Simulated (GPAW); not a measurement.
# Calculated records

### zinc-blende (ZnTe)₁₋ₓ(CdTe)ₓ at x = 0.25: the Te K absorption edge

The cell holds 16 atoms: 6 Zn, 8 Te and 2 Cd. Cell: a = 8.766 Å, b = 8.766 Å, c = 8.766 Å, α = 60.0°, β = 60.0°, γ = 60.0°. 16-atom zinc-blende cell, 2 of 8 Zn sites taken by Cd at random, lattice constants typed for the ends and interpolated (Vegard), atoms relaxed.

```yaml
method: X-ray absorption from dipole matrix elements to empty bands, plane-wave PAW LDA (and 2 further levels or steps)
program: GPAW 26.7.0
settings_of_one_run: absorber element Te, edge K, core hole XCH, cutoff 400 eV, 3×3×3 k-mesh, smearing width 0.04 eV, charge keyword -1 e, hole distance 8.766 Å, k mesh spectrum 3×3×3, empty bands 242, broadening Gaussian full width 9.89 eV, core width tabulated 9.89 eV
cost: 6 runs, 22 min in all on 4 MPI ranks of Intel Xeon Platinum 8259CL at 2.50GHz (Skylake/Cascade Lake), shared host (the runs of this entry)
absorber_and_edge: Te K, atom 2 of the ground-state input (counted from 1)
surroundings: 3 Zn at 2.65 Å and 1 Cd at 2.78 Å (distorted tetrahedral)
highest_intensity_below_22_ev: 7.0 eV above the zero, height 1.14
```

The Te K edge of atom 2, with 3 Zn at 2.65 Å and 1 Cd at 2.78 Å (distorted tetrahedral), has its highest intensity of the first 22 eV at 7.0 eV above the zero, 1.1 times the mean level of the first 20 eV (Gaussian full width 9.89 eV). The script folds with a Gaussian, whereas the core hole's own line is a Lorentzian, so the onset is too steep and the first peak too high.

[Logs are printed without paths, hosts, clocks, repeated set-up lines and the standing remarks that a program may print on its own settings, such as how far it seeks lower states.]

[Hosts, paths, dates, database ids (printed as entryN), source tags and the programs' standing remarks are cut or masked in the printed files.]

[Lists of maxima count a maximum above −3 eV only where it reaches 4 % of the highest in the window and stands out from its surroundings by 2 % of it (1.5 % where it reaches 55 %); shoulders and weaker maxima are passed over, and of the rest the first, up to two pre-edge ones and the few strongest are named.]
